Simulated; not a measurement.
**WSSe/WSSe (bilayer of trigonal-prismatic sheets): the gap up the ladder of methods**

Wanted: a ladder of band gaps for WSSe/WSSe (bilayer of trigonal-prismatic sheets), cheapest first.

Main program and level: unnamed code; density functionals, hybrids and G0W0, plane waves, PAW.

This is a report of a sequence of runs, with most program output left out.

## 1. Starting point

The cell holds 6 atoms: 2 W, 2 S and 2 Se. Its edges and angles: a = 3.221 Å, b = 3.221 Å, c = 42.000 Å, α = 90.0°, β = 90.0°, γ = 120.0°. Regions: layer 1 (WSSe), 3 atoms (1 W, 1 S and 1 Se); layer 2 (WSSe), 3 atoms (1 W, 1 S and 1 Se). Vacuum lies along c.

Coordinates:

```cif
data_structure
_symmetry_space_group_name_H-M 'P 1'
_symmetry_Int_Tables_number 1
_cell_length_a 3.2206
_cell_length_b 3.2206
_cell_length_c 42.0000
_cell_angle_alpha 90.000
_cell_angle_beta 90.000
_cell_angle_gamma 120.000
_cell_volume 377.27
loop_
_atom_site_label
_atom_site_type_symbol
_atom_site_fract_x
_atom_site_fract_y
_atom_site_fract_z
_atom_site_occupancy
W1 W 0.33333 0.66667 0.42914 1
S2 S 0.66667 0.33333 0.46577 1
Se3 Se 0.66667 0.33333 0.38822 1
W4 W 0.66667 0.33333 0.57088 1
S5 S 0.00000 0.00000 0.53422 1
Se6 Se 0.00000 0.00000 0.61178 1
```

The structure was relaxed with PBE-D3(BJ). At the settings of the band run the largest force is still 0.13 eV/Å. The runs that relaxed it are not among those shown. Spin-orbit coupling is left out unless a step names it. The Coulomb interaction is cut off across the vacuum.

## 2. PBE on the 9×9×1 mesh

Levels along a band path, at the cheap level, show where the edges lie and whether the meshes to come will hold them.

This step: DFT, PBE, plane waves, PAW; PAW set soft_1.

Input file input.yaml:

```yaml
crystal:
  lattice:
    - [3.2206075182, 0.0, 0.0]
    - [-1.6103037591, 2.7891279264, 0.0]
    - [0.0, 0.0, 42.0]
  atoms:
    - { symbol: W, position: [0.3333333333, 0.6666666667, 0.4291374954] }
    - { symbol: S, position: [0.6666666667, 0.3333333333, 0.4657719506] }
    - { symbol: Se, position: [0.6666666667, 0.3333333333, 0.3882239616] }
    - { symbol: W, position: [0.6666666667, 0.3333333333, 0.5708793871] }
    - { symbol: S, position: [0.0, 0.0, 0.5342191129] }
    - { symbol: Se, position: [0.0, 0.0, 0.6117760384] }
  periodic: [true, true, false]
kpoints:
  mp_grid: { grid: [9, 9, 1] }
  band_path:
    path:
      - [0, 0, 0]
      - [0.5, 0, 0]
      - [0.3333333333333, 0.3333333333333, 0]
      - [0, 0, 0]
    npoints: 10
hamiltonian:
  xc: pbe
  pseudopotentials: { kind: paw, paw: { folder: soft_1 } }
scf:
  occupations: { method: fermi_dirac, width: 0.02 }
  n_extra_bands: 6
output:
  eigenvalues: true
  forces: true
  stress: true
  write_density: true
  write_potential: true
  elf: true
  volumetric_format: npy
```

Command:

```bash
$ dft run input.yaml --threads 4 --pin off --max-ram 17510MiB --backend cpu --events-out ev --progress --plain --runs-dir out
```

Elapsed: 15 s, on 4 threads of Arm Neoverse V1, shared host; peak memory 0.89 GiB; 59 s of CPU time.

Numbers from this step:

```yaml
filled_bands: 36
gap: 1.024 eV
valence_top_at: Γ
conduction_bottom_at: k = (0.167, 0.167, 0.000)
least_direct_gap: 1.718 eV
cell_height: 42 Å
thickness_between_outer_atoms: 9.389 Å
ionisation_potential_top_face: 4.352 eV
electron_affinity_top_face: 3.328 eV
```

The gap is indirect, with the least direct gap 0.69 eV higher.

## 3. PBE+SOC on the 9×9×1 mesh

The many-body steps leave out spin-orbit coupling, so its effect is taken from a two-component run, with twice the bands.

This step: DFT, PBE with spin-orbit coupling, plane waves, PAW; PAW set soft_1.

Edit input.yaml of step 2 so:

```diff
@@ -17,13 +17,16 @@
     path:
-      - [0, 0, 0]
-      - [0.5, 0, 0]
-      - [0.3333333333333, 0.3333333333333, 0]
-      - [0, 0, 0]
-    npoints: 10
+      - [0.0, 0.0, 0.0]
+      - [0.5, 0.0, 0.0]
+      - [0.3333333333, 0.3333333333, 0.0]
+      - [0.1666666667, 0.1666666667, 0.0]
+    npoints: 1
 hamiltonian:
   xc: pbe
-  pseudopotentials: { kind: paw, paw: { folder: soft_1 } }
+  pseudopotentials: { kind: paw_fr, paw: { folder: soft_1 } }
 scf:
   occupations: { method: fermi_dirac, width: 0.02 }
-  n_extra_bands: 6
+  n_extra_bands: 12
+magnetization:
+  noncollinear: true
+  spin_orbit: true
 output:
@@ -32,5 +35 @@
   stress: true
-  write_density: true
-  write_potential: true
-  elf: true
-  volumetric_format: npy
```

The job ended after 67 s (4 threads; peak memory 2.6 GiB).

Numbers from this step:

- gap: 0.9111 eV
- valence top at: Γ
- conduction bottom at: k = (0.167, 0.167, 0.000)
- least direct gap: 1.447 eV
- cell height: 42 Å
- thickness between outer atoms: 9.389 Å
- ionisation potential (top face): 4.328 eV
- electron affinity (top face): 3.417 eV

The gap stands −0.11 eV against PBE.

## 4. HSE06 on the 6×6×1 mesh

The screened hybrid is the usual rung above semilocal functionals: a quarter of exact exchange, cut off beyond a few ångström.

This step: DFT, HSE06, plane waves, PAW; PAW set soft_1.

Edit input.yaml of step 3 so:

```diff
@@ -14,3 +14,3 @@
 kpoints:
-  mp_grid: { grid: [9, 9, 1] }
+  mp_grid: { grid: [6, 6, 1] }
   band_path:
@@ -23,13 +23,8 @@
 hamiltonian:
-  xc: pbe
-  pseudopotentials: { kind: paw_fr, paw: { folder: soft_1 } }
+  xc: hse06
+  pseudopotentials: { kind: paw, paw: { folder: soft_1 } }
 scf:
-  occupations: { method: fermi_dirac, width: 0.02 }
-  n_extra_bands: 12
-magnetization:
-  noncollinear: true
-  spin_orbit: true
+  occupations: { method: fixed }
+  n_extra_bands: 6
 output:
   eigenvalues: true
-  forces: true
-  stress: true
```

It took 2.3 min on 4 threads; peak memory 5.9 GiB.

Numbers from this step:

| Property | Result |
| --- | --- |
| gap | 1.560 eV |
| valence top at | Γ |
| conduction bottom at | k = (0.167, 0.167, 0.000) |
| least direct gap | 2.210 eV |
| ionisation potential (top face) | 4.734 eV |
| electron affinity (top face) | 3.174 eV |

The gap stands +0.54 eV against PBE.

## 5. G0W0@PBE, 6×6×1 mesh, 556 empty bands, screening to 75 eV, PAW set soft_1 files

G0W0 replaces the xc potential by the self-energy, built once from these orbitals. Only a window of levels is corrected, while the sums run over the empty bands that the input names. This step takes PAW set soft_1 files.

This step: G0W0 on PBE, plane waves, PAW; PAW set soft_1.

Edit input.yaml of step 4 so:

```diff
@@ -15,11 +15,4 @@
   mp_grid: { grid: [6, 6, 1] }
-  band_path:
-    path:
-      - [0.0, 0.0, 0.0]
-      - [0.5, 0.0, 0.0]
-      - [0.3333333333, 0.3333333333, 0.0]
-      - [0.1666666667, 0.1666666667, 0.0]
-    npoints: 1
 hamiltonian:
-  xc: hse06
+  xc: pbe
   pseudopotentials: { kind: paw, paw: { folder: soft_1 } }
@@ -27,4 +20,8 @@
   occupations: { method: fixed }
-  n_extra_bands: 6
-output:
-  eigenvalues: true
+  convergence: { dr2_threshold: 1.0e-10 }
+gw:
+  n_empty_bands: 556
+  ecut_chi: 75.0
+  qp_bands: [v2, c2]
+  qp_kpoints: band_edges
+  screening: { model: contour_deformation }
```

Elapsed: 11 min, on 4 threads; peak memory 7 GiB.

This step gave:

```
bands summed                                 : 592
plane waves in the screening matrix          : 539
G0W0 gap on the mesh                         : 1.498 eV
k of the valence top                         : 0, 0, 0
k of the conduction bottom                   : 0.1667, 0.1667, 0
starting gap on the mesh                     : 1.026 eV
least direct G0W0 gap on the computed points : 2.340 eV
```

The gap on the mesh goes from 1.03 eV to 1.50 eV, a correction of +0.47 eV. Between the two edge states, bare exchange in place of the xc potential would open the gap by 4.68 eV, and correlation takes back 4.20 eV.

## 6. Gap and cost by level

Times are wall times on 4 threads of Arm Neoverse V1, shared host, good to a factor of about two. G0W0 rows are gaps on the mesh, lowered by the amount that the mesh misses the start's edges, a rough step that assumes the same correction there, and left as they are where G0W0 moved an edge. Each GW time includes its own self-consistent start, and the row with a band path holds that path's cost.

| level | mesh | empty bands, cutoff | gap (eV) | least direct gap (eV) | time |
| --- | --- | --- | --- | --- | --- |
| PBE | 9×9×1 | - | 1.02 | 1.72 | 15 s |
| PBE+SOC | 9×9×1 | - | 0.91 | 1.45 | 67 s |
| HSE06 | 6×6×1 | - | 1.56 | 2.21 | 2.3 min |
| G0W0@PBE | 6×6×1 | 556, 75 eV | 1.50 | - | 11 min |

## 7. What came out

| Quantity | Value |
| --- | --- |
| PBE | 1.02 eV |
| PBE+SOC | 0.91 eV |
| HSE06 | 1.56 eV |
| G0W0@PBE | 1.50 eV (592 bands) |
| how G0W0 is read | gap on the mesh, lowered by the amount that the mesh misses the start's edges, a rough step that assumes the same correction there |
| known limits | not at the basis limit; coarse mesh for a sheet; no spin-orbit coupling |

**Reading.** The lowest rung within 0.25 eV of G0W0@PBE is HSE06 (1.56 eV). Of the functionals, HSE06 lies nearest G0W0@PBE (+0.06 eV), at 0.21 times its time. Spin-orbit coupling changes the PBE gap by −0.11 eV; only rows marked SOC hold it. Bands and cutoff are finite, so the gap is not at the basis limit. The miss can reach some tenths of an eV and take either sign; the mesh is an error of its own. The mesh in the plane is coarse for a sheet; gap and any exciton binding can still move on denser ones.

[Paths, hosts, dates, memory and timing lines, banners, echoed tables and standing remarks are left out of the program output.]

[Logs are printed without paths, hosts, clocks, repeated set-up lines and the standing remarks that a program may print on its own settings, such as how far it seeks lower states.]

[Runs of the session that timed out or met a known fault of the program may be left out.]

[Cells called generated may have been cut or substituted from an entry of the Crystallography Open Database or the Materials Project.]

[Hosts, paths, dates, database ids (printed as entryN), source tags and the programs' standing remarks are cut or masked in the printed files.]
